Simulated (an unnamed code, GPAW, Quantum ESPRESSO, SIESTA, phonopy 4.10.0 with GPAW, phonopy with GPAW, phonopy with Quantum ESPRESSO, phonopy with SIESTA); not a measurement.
## LiCa (Pm-3m): zone-centre modes from displaced atoms: from forces to phonons, GPAW LDA (own cell)

phonopy 4.10.0 with GPAW 26.7.0; DFT LDA, scalar-relativistic, plane waves, GPAW PAW setups.

The structure was built from a prototype and need not be the compound's stable phase.

It takes space group Pm-3m (No. 221, cubic). The conventional cell has a = 3.871 Å, b = 3.871 Å, c = 3.871 Å, α = 90.00°, β = 90.00°, γ = 90.00°. Nearest to Ca lie 8 Li at 3.35 Å. Li has 8 Ca at 3.35 Å nearest. Farther neighbours are not listed.

Worked out from the results:

```
highest optical zone-centre mode (no LO-TO term) : 269.3 cm⁻¹
lowest optical zone-centre mode                  : 269.3 cm⁻¹
```

No LO-TO term; unit eigenvectors of the mass-weighted matrix. Modes at Γ, with each element's share of the kinetic energy:

```csv
mode,frequency (cm⁻¹),symmetry,Ca %,Li %
1,0.0,T1u,85,15
2,0.0,T1u,85,15
3,0.0,T1u,85,15
4,269.3,T1u,15,85
5,269.3,T1u,15,85
6,269.3,T1u,15,85
```

The highest optical mode goes from 270.5 cm⁻¹ in the first level to 269.3 cm⁻¹, in a cell 0.7 % larger.

Q: Write an input that reproduces this.

The system, level and task follow from the heading and the kind of results. Meshes, cutoffs and thresholds can't be read from the results; these are the ones that the run used.

phonons.py reads:

```python
import numpy as np
import phonopy

ph = phonopy.load('phonopy_disp.yaml', produce_fc=False, is_nac=False)
f = np.load('forces.npy')
ph.forces = f - f.mean(axis=1, keepdims=True)
ph.produce_force_constants()
ph.symmetrize_force_constants()
ph.run_qpoints([[0, 0, 0]])
print('THz', np.round(ph.qpoints.frequencies[0], 3))
ph.set_irreps([0, 0, 0], degeneracy_tolerance=0.05)
ph.show_irreps()
```

Launch:

```
python phonons.py
```

Measured cost: 36 s on 4 MPI ranks of Arm Neoverse V1, shared host (GPAW, forces on displaced supercells, LDA, LiCa, 2 atoms, k-mesh 12×12×12, supercell 1×1×1).

[Host names and launcher messages were left out of these logs when they were recorded.]

[Logs are printed without paths, hosts, clocks, repeated set-up lines and the standing remarks that a program may print on its own settings, such as how far it seeks lower states.]

[Hosts, paths, dates, database ids (printed as entryN), source tags and the programs' standing remarks are cut or masked in the printed files.]

[This study's Quantum ESPRESSO runs used version 7.5.]
